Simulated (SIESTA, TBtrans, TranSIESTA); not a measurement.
## Green-function transport: 11 atomic layers of GaSb(001), Sb-terminated, between Mo(100) leads (relaxed at zero bias, lead layers held)

Aim: how much does the transmission of 11 atomic layers of GaSb(001), Sb-terminated, between Mo(100) leads (relaxed at zero bias, lead layers held) hang on the level of theory, and what does each level cost? The current runs along the third cell vector; the first and last atoms are layers of the leads.

Calculated with SIESTA 5.4.2, TranSIESTA 5.4.2 and TBtrans 5.4.2; PBE, numerical atomic orbitals (DZP), PseudoDojo norm-conserving files converted to PSML; other levels are named step by step, in the first sound run; inputs show where later runs differ.

This is a report of a sequence of runs, with most program output left out.

## 1. The structure

The cell holds 37 atoms: 26 Mo, 6 Sb and 5 Ga. Its edges and angles: a = 4.469 Å, b = 4.469 Å, c = 38.319 Å, α = 90.0°, β = 90.0°, γ = 90.0°. Regions: left electrode layer, 8 atoms (8 Mo); scattering region, 21 atoms (10 Mo, 6 Sb and 5 Ga); right electrode layer, 8 atoms (8 Mo). The structure's axis is c.

## 2. Relaxing the channel

Contact distances set the coupling to the leads, so they are relaxed before any transport step; the lead layers are held so that they stay copies of the electrode cell.

The input, RELAX.fdf:

```
SystemLabel RELAX
NumberOfAtoms 37
NumberOfSpecies 3
%block ChemicalSpeciesLabel
  1 42 Mo
  2 51 Sb
  3 31 Ga
%endblock ChemicalSpeciesLabel
LatticeConstant 1.0 Ang
%block LatticeVectors
  4.468915 0.000000 0.000000
  0.000000 4.468915 0.000000
  0.000000 0.000000 38.318510
%endblock LatticeVectors
AtomicCoordinatesFormat Ang
%block AtomicCoordinatesAndAtomicSpecies
  0.000000 0.000000 0.790000 1
  2.234457 2.234457 0.790000 1
  2.234457 0.000000 2.370000 1
  0.000000 2.234457 2.370000 1
  0.000000 0.000000 3.950000 1
  2.234457 2.234457 3.950000 1
  2.234457 0.000000 5.530000 1
  0.000000 2.234457 5.530000 1
  0.000000 0.000000 7.110000 1
  2.234457 2.234457 7.110000 1
  2.234457 0.000000 8.690000 1
  0.000000 2.234457 8.690000 1
  0.000000 0.000000 10.706755 2
  2.234457 0.000000 12.239255 3
  2.234457 2.234457 13.771755 2
  0.000000 2.234457 15.304255 3
  0.000000 0.000000 16.836755 2
  2.234457 0.000000 18.369255 3
  2.234457 2.234457 19.901755 2
  0.000000 2.234457 21.434255 3
  0.000000 0.000000 22.966755 2
  2.234457 0.000000 24.499255 3
  2.234457 2.234457 26.031755 2
  2.234457 0.000000 28.048510 1
  0.000000 2.234457 28.048510 1
  0.000000 0.000000 29.628510 1
  2.234457 2.234457 29.628510 1
  2.234457 0.000000 31.208510 1
  0.000000 2.234457 31.208510 1
  0.000000 0.000000 32.788510 1
  2.234457 2.234457 32.788510 1
  2.234457 0.000000 34.368510 1
  0.000000 2.234457 34.368510 1
  0.000000 0.000000 35.948510 1
  2.234457 2.234457 35.948510 1
  2.234457 0.000000 37.528510 1
  0.000000 2.234457 37.528510 1
%endblock AtomicCoordinatesAndAtomicSpecies
XC.Functional GGA
XC.Authors PBE
PAO.BasisSize DZP
PAO.EnergyShift 0.01 Ry
PAO.SplitNorm 0.15
Mesh.Cutoff 250 Ry
ElectronicTemperature 800 K
Spin non-polarized
MaxSCFIterations 70
SCF.MustConverge true
SCF.DM.Tolerance 0.001
SCF.H.Tolerance 0.01 eV
SCF.Mixer.Method Pulay
SCF.Mixer.Weight 0.05
SCF.Mixer.History 10
WriteMullikenPop 1
%block kgrid.MonkhorstPack
  4 0 0 0.0
  0 4 0 0.0
  0 0 1 0.0
%endblock kgrid.MonkhorstPack
Diag.ParallelOverK true
MD.TypeOfRun Broyden
MD.Steps 16
MD.MaxForceTol 0.08 eV/Ang
MD.MaxDispl 0.15 Ang
Geometry.Must.Converge false
WriteForces true
WriteMDXmol true
%block Geometry.Constraints
  atom [1 -- 8]
  atom [30 -- 37]
%endblock Geometry.Constraints
```

Launch:

```console
> OMP_NUM_THREADS=1 mpirun -n 4 siesta RELAX.fdf > relax.out
```

Run time: 18 min. Hardware: 4 MPI ranks of Arm Neoverse V2, shared host; peak memory 1.8 GiB.

The steps of the relaxation:

| step | energy less that of the first step (eV) |
| --- | --- |
| 1 | 0.0000 |
| 2 | -0.1796 |
| 3 | -0.5709 |
| 4 | -0.6110 |
| 5 | -0.6367 |
| 6 | -0.6766 |
| 7 | -0.7085 |
| 8 | -0.7098 |
| 9 | -0.7275 |
| 10 | -0.7270 |
| 11 | -0.7392 |

The atoms that moved most (Å):

| atom | dx | dy | dz | length |
| --- | --- | --- | --- | --- |
| Sb13 | 0.000 | 0.000 | -0.343 | 0.343 |
| Sb23 | 0.000 | 0.000 | 0.340 | 0.340 |
| Ga14 | 0.000 | 0.000 | -0.110 | 0.110 |
| Ga22 | 0.000 | 0.000 | 0.104 | 0.104 |
| Mo25 | 0.000 | 0.000 | 0.098 | 0.098 |
| Mo12 | 0.000 | 0.000 | -0.096 | 0.096 |
| Mo24 | 0.000 | 0.000 | 0.086 | 0.086 |
| Mo11 | 0.000 | 0.000 | -0.081 | 0.081 |

The relaxed structure:

```xyz
37
Lattice="4.4689 0.0000 0.0000 0.0000 4.4689 0.0000 0.0000 0.0000 38.3185" Properties=species:S:1:pos:R:3 pbc="T T T"
Mo    0.0000    0.0000    0.7900
Mo    2.2345    2.2345    0.7900
Mo    2.2345    0.0000    2.3700
Mo    0.0000    2.2345    2.3700
Mo    0.0000    0.0000    3.9500
Mo    2.2345    2.2345    3.9500
Mo    2.2345    0.0000    5.5300
Mo    0.0000    2.2345    5.5300
Mo    0.0000    0.0000    7.0977
Mo    2.2345    2.2345    7.1448
Mo    2.2345    0.0000    8.6094
Mo    0.0000    2.2345    8.5942
Sb    0.0000    0.0000   10.3639
Ga    2.2345    0.0000   12.1288
Sb    2.2345    2.2345   13.6949
Ga    0.0000    2.2345   15.2785
Sb    0.0000    0.0000   16.8274
Ga    2.2345    0.0000   18.3688
Sb    2.2345    2.2345   19.9103
Ga    0.0000    2.2345   21.4581
Sb    0.0000    0.0000   23.0404
Ga    2.2345    0.0000   24.6029
Sb    2.2345    2.2345   26.3717
Mo    2.2345    0.0000   28.1347
Mo    0.0000    2.2345   28.1467
Mo    0.0000    0.0000   29.5973
Mo    2.2345    2.2345   29.6398
Mo    2.2345    0.0000   31.2172
Mo    0.0000    2.2345   31.2108
Mo    0.0000    0.0000   32.7885
Mo    2.2345    2.2345   32.7885
Mo    2.2345    0.0000   34.3685
Mo    0.0000    2.2345   34.3685
Mo    0.0000    0.0000   35.9485
Mo    2.2345    2.2345   35.9485
Mo    2.2345    0.0000   37.5285
Mo    0.0000    2.2345   37.5285
```

This step gave:

| Property | Result |
| --- | --- |
| free energy | -74942.1722 eV |
| Fermi energy | -3.581 eV |
| orbitals | 692 |
| largest force component on a free atom | 0.05907 eV/Å |
| geometry steps | 12 |

The path lists 11 of the run's 12 geometries; the energy of the last one is missing from the table. From the first geometry to the last the energy changes by -0.743 eV.

## 3. Bulk run of the lead

This step: PBE, numerical atomic orbitals (DZP), PseudoDojo norm-conserving files converted to PSML; periodic bulk run (SIESTA 5.4.2).

System of this step: principal layer of the lead. It takes space group Im-3m (No. 229, cubic). The conventional cell has a = 3.160 Å, b = 3.160 Å, c = 3.160 Å, α = 90.00°, β = 90.00°, γ = 90.00°. Nearest to Mo lie 8 Mo at 2.74 Å.

First the electrode alone: a periodic run of one principal layer, saved for the self-energies. Its Fermi level is the reference for all that follows.

The input, ELEC.fdf:

```
SystemLabel ELEC
NumberOfAtoms 8
NumberOfSpecies 3
%block ChemicalSpeciesLabel
  1 42 Mo
  2 51 Sb
  3 31 Ga
%endblock ChemicalSpeciesLabel
LatticeConstant 1.0 Ang
%block LatticeVectors
  4.468915 0.000000 0.000000
  0.000000 4.468915 0.000000
  0.000000 0.000000 6.320000
%endblock LatticeVectors
AtomicCoordinatesFormat Ang
%block AtomicCoordinatesAndAtomicSpecies
  0.000000 0.000000 0.790000 1
  2.234457 2.234457 0.790000 1
  2.234457 0.000000 2.370000 1
  0.000000 2.234457 2.370000 1
  0.000000 0.000000 3.950000 1
  2.234457 2.234457 3.950000 1
  2.234457 0.000000 5.530000 1
  0.000000 2.234457 5.530000 1
%endblock AtomicCoordinatesAndAtomicSpecies
XC.Functional GGA
XC.Authors PBE
PAO.BasisSize DZP
PAO.EnergyShift 0.01 Ry
PAO.SplitNorm 0.15
Mesh.Cutoff 300 Ry
ElectronicTemperature 300 K
Spin non-polarized
MaxSCFIterations 200
SCF.MustConverge true
SCF.DM.Tolerance 0.0001
SCF.H.Tolerance 0.001 eV
SCF.Mixer.Method Pulay
SCF.Mixer.Weight 0.05
SCF.Mixer.History 10
WriteMullikenPop 1
%block kgrid.MonkhorstPack
  6 0 0 0.0
  0 6 0 0.0
  0 0 16 0.0
%endblock kgrid.MonkhorstPack
Diag.ParallelOverK true
TS.HS.Save true
TS.DE.Save true
```

Launch:

```console
> OMP_NUM_THREADS=1 mpirun -n 4 siesta ELEC.fdf > dzp.lead.out
```

Run time: 29 s. Hardware: 4 MPI ranks; peak memory 0.93 GiB.

Numbers from this step:

| Quantity | Value |
| --- | --- |
| free energy | -15292.5595 eV |
| Fermi energy | -3.389 eV |
| orbitals | 152 |
| largest coupling past the next principal layer | 4.31e-7 eV |

SIESTA lists orbital radii in bohr. The longest on the lead's atoms, 7.78 bohr, is 4.12 Å, so two such orbitals overlap up to 8.23 Å; the nearest atoms of layers two apart are 8.21 Å apart. The projectors of the pseudopotentials let the Hamiltonian reach a little farther than the overlap.

The open system couples each principal layer to its neighbours alone. The stored Hamiltonian's elements past the next layer are 4.3e-7 eV at most, small enough to leave out.

## 4. The junction at zero bias

This step: PBE, numerical atomic orbitals (DZP), PseudoDojo norm-conserving files converted to PSML; open system by non-equilibrium Green functions (TranSIESTA 5.4.2).

System of this step: 11 atomic layers of GaSb(001), Sb-terminated, between Mo(100) leads as built, then relaxed. The cell holds 37 atoms: 26 Mo, 6 Sb and 5 Ga. Its edges and angles: a = 4.469 Å, b = 4.469 Å, c = 38.319 Å, α = 90.0°, β = 90.0°, γ = 90.0°. Regions: left electrode layer, 8 atoms (8 Mo); scattering region, 21 atoms (10 Mo, 6 Sb and 5 Ga); right electrode layer, 8 atoms (8 Mo). The structure's axis is c.

The scattering region is made self-consistent with the leads attached; the density comes from a contour in the complex plane, and the charge is free to flow in or out.

The input, DEV.fdf:

```
SystemLabel DEV
NumberOfAtoms 37
NumberOfSpecies 3
%block ChemicalSpeciesLabel
  1 42 Mo
  2 51 Sb
  3 31 Ga
%endblock ChemicalSpeciesLabel
LatticeConstant 1.0 Ang
%block LatticeVectors
  4.468915 0.000000 0.000000
  0.000000 4.468915 0.000000
  0.000000 0.000000 38.318510
%endblock LatticeVectors
AtomicCoordinatesFormat Ang
%block AtomicCoordinatesAndAtomicSpecies
  0.000000 0.000000 0.790000 1
  2.234457 2.234457 0.790000 1
  2.234457 0.000000 2.370000 1
  0.000000 2.234457 2.370000 1
  0.000000 0.000000 3.950000 1
  2.234457 2.234457 3.950000 1
  2.234457 0.000000 5.530000 1
  0.000000 2.234457 5.530000 1
  -0.000001 -0.000000 7.097716 1
  2.234458 2.234457 7.144767 1
  2.234457 -0.000000 8.609359 1
  0.000006 2.234460 8.594203 1
  -0.000000 0.000000 10.363933 2
  2.234457 -0.000000 12.128811 3
  2.234457 2.234457 13.694893 2
  -0.000000 2.234457 15.278515 3
  -0.000000 -0.000000 16.827379 2
  2.234457 -0.000000 18.368825 3
  2.234457 2.234457 19.910307 2
  -0.000000 2.234458 21.458131 3
  -0.000002 0.000000 23.040405 2
  2.234455 -0.000001 24.602930 3
  2.234457 2.234458 26.371718 2
  2.234452 -0.000001 28.134730 1
  -0.000002 2.234457 28.146744 1
  -0.000003 -0.000001 29.597267 1
  2.234456 2.234457 29.639812 1
  2.234457 -0.000001 31.217193 1
  -0.000001 2.234457 31.210775 1
  0.000000 0.000000 32.788510 1
  2.234457 2.234457 32.788510 1
  2.234457 0.000000 34.368510 1
  0.000000 2.234457 34.368510 1
  0.000000 0.000000 35.948510 1
  2.234457 2.234457 35.948510 1
  2.234457 0.000000 37.528510 1
  0.000000 2.234457 37.528510 1
%endblock AtomicCoordinatesAndAtomicSpecies
XC.Functional GGA
XC.Authors PBE
PAO.BasisSize DZP
PAO.EnergyShift 0.01 Ry
PAO.SplitNorm 0.15
Mesh.Cutoff 300 Ry
ElectronicTemperature 300 K
Spin non-polarized
MaxSCFIterations 200
SCF.MustConverge true
SCF.DM.Tolerance 0.002
SCF.H.Tolerance 0.03 eV
TS.SCF.DM.Tolerance 0.0001
TS.SCF.H.Tolerance 2.205e-04 Ry
SCF.Mixer.Method Pulay
SCF.Mixer.Weight 0.05
SCF.Mixer.History 10
WriteMullikenPop 1
%block kgrid.MonkhorstPack
  6 0 0 0.0
  0 6 0 0.0
  0 0 2 0.0
%endblock kgrid.MonkhorstPack
%block TS.Elecs
  Left
  Right
%endblock TS.Elecs
%block TS.Elec.Left
  HS ELEC.TSHS
  DM-init bulk
  chemical-potential Left
  semi-inf-direction -A3
  electrode-position 1
  bulk true
  Eta 0.0001 eV
  Out-of-core true
  tbt.Out-of-core false
%endblock TS.Elec.Left
%block TS.Elec.Right
  HS ELEC.TSHS
  DM-init bulk
  chemical-potential Right
  semi-inf-direction +A3
  electrode-position end -1
  bulk true
  Eta 0.0001 eV
  Out-of-core true
  tbt.Out-of-core false
%endblock TS.Elec.Right
%block TS.ChemPots
  Left
  Right
%endblock TS.ChemPots
%block TS.ChemPot.Left
  mu V/2
  contour.eq
    begin
      C-Left
      T-Left
    end
%endblock TS.ChemPot.Left
%block TS.Contour.C-Left
  part circle
  from -80.0 eV + V/2 to -10 kT + V/2
  points 40
  method g-legendre
%endblock TS.Contour.C-Left
%block TS.Contour.T-Left
  part tail
  from prev to inf
  points 10
  method g-fermi
%endblock TS.Contour.T-Left
%block TS.ChemPot.Right
  mu -V/2
  contour.eq
    begin
      C-Right
      T-Right
    end
%endblock TS.ChemPot.Right
%block TS.Contour.C-Right
  part circle
  from -80.0 eV - V/2 to -10 kT - V/2
  points 40
  method g-legendre
%endblock TS.Contour.C-Right
%block TS.Contour.T-Right
  part tail
  from prev to inf
  points 10
  method g-fermi
%endblock TS.Contour.T-Right
TS.Elecs.Neglect.Principal true
TS.Contours.Eq.Pole 2.5 eV
%block TS.Contours.nEq
  neq
%endblock TS.Contours.nEq
%block TS.Contour.nEq.neq
  part line
  from -|V|/2 - 5 kT to |V|/2 + 5 kT
  delta 0.02 eV
  method mid-rule
%endblock TS.Contour.nEq.neq
Diag.ParallelOverK true
SaveElectrostaticPotential true
DM.UseSaveDM true
SolutionMethod transiesta
TS.Voltage 0 eV
TS.SCF.dQ.Converge false
TS.Contours.nEq.Eta 0.005 eV
```

Launch:

```console
> OMP_NUM_THREADS=1 mpirun -n 4 siesta DEV.fdf > dzp.scf0.out
```

Run time: 18 min. Hardware: 4 MPI ranks; peak memory 1.8 GiB.

The run finished; it serves as a test, and its numbers are not taken as the result.

The cycle met its tolerances with 299 electrons missing, so this case is not a sound solution and its transmission is not used. The charge balance is the check that shows it.

## 5. Self-consistent junction, 0 V, case periodic cell

This step: PBE, numerical atomic orbitals (DZP), PseudoDojo norm-conserving files converted to PSML; periodic run of the junction (SIESTA 5.4.2).

Changed here: periodic cell. A periodic run needs no contour and no self-energies in its cycle; at zero bias it agrees with the open one where the leads screen well.

Changes to DEV.fdf since step 4:

```diff
@@ -64,6 +64,4 @@
 SCF.MustConverge true
-SCF.DM.Tolerance 0.002
-SCF.H.Tolerance 0.03 eV
-TS.SCF.DM.Tolerance 0.0001
-TS.SCF.H.Tolerance 2.205e-04 Ry
+SCF.DM.Tolerance 0.0001
+SCF.H.Tolerance 0.001 eV
 SCF.Mixer.Method Pulay
@@ -161,5 +159,3 @@
 DM.UseSaveDM true
-SolutionMethod transiesta
-TS.Voltage 0 eV
-TS.SCF.dQ.Converge false
-TS.Contours.nEq.Eta 0.005 eV
+SolutionMethod diagon
+TS.HS.Save true
```

Launch:

```console
> OMP_NUM_THREADS=1 mpirun -n 4 siesta DEV.fdf > periodic.scf0.out
```

It took 8.5 min on 4 MPI ranks; peak memory 1.8 GiB.

Counted from each run's Fermi level, the end layer's on-site energies lie 0.066 eV from those of the bulk electrode, a step that scatters a little.

## 6. Transmission at zero bias

This step: PBE, numerical atomic orbitals (DZP), PseudoDojo norm-conserving files converted to PSML; Hamiltonian of the periodic cell between leads' self-energies (TBtrans 5.4.2).

T(E) comes from the Green function of the saved Hamiltonian with both leads attached, energy by energy.

The input, TBT.fdf:

```
TS.Voltage 0 eV
TBT.HS DEV.TSHS
%block TBT.k
  12 0 0 0.0
  0 12 0 0.0
  0 0 1 0.0
%endblock TBT.k
%block TBT.Contour.line
  from -0.62 eV to 0.62 eV
  delta 0.04 eV
  method mid-rule
%endblock TBT.Contour.line
TBT.T.Bulk true
TBT.DOS.Gf true
TBT.T.Eig 0
TBT.Elecs.Eta 0.0001 eV
%include DEV.fdf
```

Launch:

```console
> OMP_NUM_THREADS=1 mpirun -n 4 tbtrans TBT.fdf > periodic.tbt0.out
```

Run time: 3.5 min. Hardware: 4 MPI ranks; peak memory 0.27 GiB.

This step gave:

```yaml
transmission_at_the_fermi_level: 0.1153
open_channels_of_the_lead: 3.318
conductance: 0.1241 G₀
conductance_per_area: 4.81e13 S/m²
```

One spin. Table of transmission by energy, zero at the Fermi level:

| energy (eV) | transmission |
| --- | --- |
| -0.600 | 0.0909 |
| -0.560 | 0.0818 |
| -0.520 | 0.111 |
| -0.480 | 0.0757 |
| -0.440 | 0.0780 |
| -0.400 | 0.0894 |
| -0.360 | 0.120 |
| -0.320 | 0.0990 |
| -0.280 | 0.149 |
| -0.240 | 0.191 |
| -0.200 | 0.191 |
| -0.160 | 0.186 |
| -0.120 | 0.172 |
| -0.080 | 0.142 |
| -0.040 | 0.147 |
| 0.000 | 0.115 |
| 0.040 | 0.111 |
| 0.080 | 0.110 |
| 0.120 | 0.107 |
| 0.160 | 0.105 |
| 0.200 | 0.122 |
| 0.240 | 0.126 |
| 0.280 | 0.116 |
| 0.320 | 0.120 |
| 0.360 | 0.129 |
| 0.400 | 0.136 |
| 0.440 | 0.147 |
| 0.480 | 0.158 |
| 0.520 | 0.153 |
| 0.560 | 0.143 |
| 0.600 | 0.144 |

At the mean Fermi level; k in fractions of b1, b2. Transmission by k, the first 40 of 74 rows:

| k1 | k2 | weight | t |
| --- | --- | --- | --- |
| -0.4167 | 0 | 0.01389 | 0.005667 |
| -0.3333 | 0 | 0.01389 | 0.05021 |
| -0.25 | 0 | 0.01389 | 0.8814 |
| -0.1667 | 0 | 0.01389 | 0.5406 |
| -0.08333 | 0 | 0.01389 | 0.3731 |
| 0 | 0 | 0.006944 | 0.01507 |
| 0.5 | 0 | 0.006944 | 1.42e-7 |
| -0.4167 | 0.08333 | 0.01389 | 0.0123 |
| -0.3333 | 0.08333 | 0.01389 | 0.01694 |
| -0.25 | 0.08333 | 0.01389 | 0.09696 |
| -0.1667 | 0.08333 | 0.01389 | 0.4668 |
| -0.08333 | 0.08333 | 0.01389 | 1.021 |
| 0 | 0.08333 | 0.01389 | 0.3932 |
| 0.08333 | 0.08333 | 0.01389 | 1.021 |
| 0.1667 | 0.08333 | 0.01389 | 0.4668 |
| 0.25 | 0.08333 | 0.01389 | 0.09696 |
| 0.3333 | 0.08333 | 0.01389 | 0.01694 |
| 0.4167 | 0.08333 | 0.01389 | 0.0123 |
| 0.5 | 0.08333 | 0.01389 | 1.37e-8 |
| -0.4167 | 0.1667 | 0.01389 | 1.98e-4 |
| -0.3333 | 0.1667 | 0.01389 | 0.01244 |
| -0.25 | 0.1667 | 0.01389 | 0.00234 |
| -0.1667 | 0.1667 | 0.01389 | 0.006345 |
| -0.08333 | 0.1667 | 0.01389 | 0.4761 |
| 0 | 0.1667 | 0.01389 | 0.5286 |
| 0.08333 | 0.1667 | 0.01389 | 0.4761 |
| 0.1667 | 0.1667 | 0.01389 | 0.006345 |
| 0.25 | 0.1667 | 0.01389 | 0.00234 |
| 0.3333 | 0.1667 | 0.01389 | 0.01244 |
| 0.4167 | 0.1667 | 0.01389 | 1.98e-4 |
| 0.5 | 0.1667 | 0.01389 | 4.37e-10 |
| -0.4167 | 0.25 | 0.01389 | 2.75e-5 |
| -0.3333 | 0.25 | 0.01389 | 3.80e-4 |
| -0.25 | 0.25 | 0.01389 | 1.97e-5 |
| -0.1667 | 0.25 | 0.01389 | 0.002743 |
| -0.08333 | 0.25 | 0.01389 | 0.1026 |
| 0 | 0.25 | 0.01389 | 0.8592 |
| 0.08333 | 0.25 | 0.01389 | 0.1026 |
| 0.1667 | 0.25 | 0.01389 | 0.002743 |
| 0.25 | 0.25 | 0.01389 | 1.97e-5 |

Mulliken DOS an atom, one spin over height of the atomic layer and energy from the Fermi level.

Ten even steps from '_' (0.0 states/eV) to '@' (8.1 states/eV), each cell a mean:
```
________________________________
________________________________
________________________________
________________________________
________________________________
________________________________
________________________________
________________________________
________________________________
________________________________
________________________________
__..______________________..____
________________________________
________________________________
________________________________
__..____________________________
__..____________________________
__..______________________::____
__________________________..____
________________________..@@____
__..______________________..____
__..______________________..____
```
Columns: height of the atomic layer (Å) from 7.12 to 31.2 (not evenly spaced); rows upwards: energy from the Fermi level (eV) from -0.6 to 0.6.

One spin. The open channels of the lead by energy, zero at the Fermi level:

| energy (eV) | open channels of the lead |
| --- | --- |
| -0.600 | 3.23 |
| -0.560 | 3.12 |
| -0.520 | 3.12 |
| -0.480 | 3.01 |
| -0.440 | 3.07 |
| -0.400 | 3.23 |
| -0.360 | 3.32 |
| -0.320 | 3.46 |
| -0.280 | 3.35 |
| -0.240 | 3.35 |
| -0.200 | 3.29 |
| -0.160 | 3.29 |
| -0.120 | 3.18 |
| -0.080 | 3.21 |
| -0.040 | 3.32 |
| 0.000 | 3.32 |
| 0.040 | 3.37 |
| 0.080 | 3.29 |
| 0.120 | 3.49 |
| 0.160 | 3.82 |
| 0.200 | 3.96 |
| 0.240 | 4.34 |
| 0.280 | 4.43 |
| 0.320 | 4.48 |
| 0.360 | 4.54 |
| 0.400 | 4.60 |
| 0.440 | 4.60 |
| 0.480 | 4.98 |
| 0.520 | 5.09 |
| 0.560 | 5.15 |
| 0.600 | 5.04 |

One spin; device region. Density of states, device against energy, zero at the Fermi level; read off at these points:

| energy (eV) | density of states, device (states/eV) |
| --- | --- |
| -0.600 | 6.23 |
| -0.560 | 8.54 |
| -0.520 | 6.23 |
| -0.480 | 28.5 |
| -0.440 | 7.25 |
| -0.400 | 4.83 |
| -0.360 | 17.3 |
| -0.320 | 5.30 |
| -0.280 | 9.30 |
| -0.240 | 4.53 |
| -0.200 | 5.33 |
| -0.160 | 6.40 |
| -0.120 | 6.45 |
| -0.080 | 4.95 |
| -0.040 | 11.9 |
| 0.000 | 4.89 |
| 0.040 | 7.26 |
| 0.080 | 4.87 |
| 0.120 | 5.48 |
| 0.160 | 6.54 |
| 0.200 | 5.83 |
| 0.240 | 5.54 |
| 0.280 | 5.18 |
| 0.320 | 4.58 |
| 0.360 | 4.63 |
| 0.400 | 4.73 |
| 0.440 | 4.91 |
| 0.480 | 5.20 |
| 0.520 | 5.45 |
| 0.560 | 6.07 |
| 0.600 | 6.31 |

The conductance is 0.124 G0. By hand: With G0 = 2e²/h = 77.48 µS, G = 0.124 × 77.48 µS = 9.62 µS, a resistance of 104 kΩ a cell. Per area that is a resistance of 0.0208 Ω µm².

## 7. The junction at zero bias, case basis SZP, periodic cell

This step: PBE, numerical atomic orbitals (SZP), PseudoDojo norm-conserving files converted to PSML; periodic run of the junction (SIESTA 5.4.2).

Changed here: basis SZP, periodic cell. A smaller basis is cheaper as a rule and a larger one more complete; the conductance shows what that is worth. The electrode was run again at this level first.

Changes to DEV.fdf since step 5:

```diff
@@ -56,3 +56,3 @@
 XC.Authors PBE
-PAO.BasisSize DZP
+PAO.BasisSize SZP
 PAO.EnergyShift 0.01 Ry
```

Launch:

```console
> OMP_NUM_THREADS=1 mpirun -n 4 siesta DEV.fdf > szp.scf0.out
```

Wall time 3.5 min (4 MPI ranks); peak memory 1.5 GiB.

Counted from each run's Fermi level, the end layer's on-site energies lie 0.058 eV from those of the bulk electrode, a step that scatters a little.

[end of part 1 of 2]

[Logs are printed without paths, hosts, clocks, repeated set-up lines and the standing remarks that a program may print on its own settings, such as how far it seeks lower states.]

[Hosts, paths, dates, database ids (printed as entryN), source tags and the programs' standing remarks are cut or masked in the printed files.]
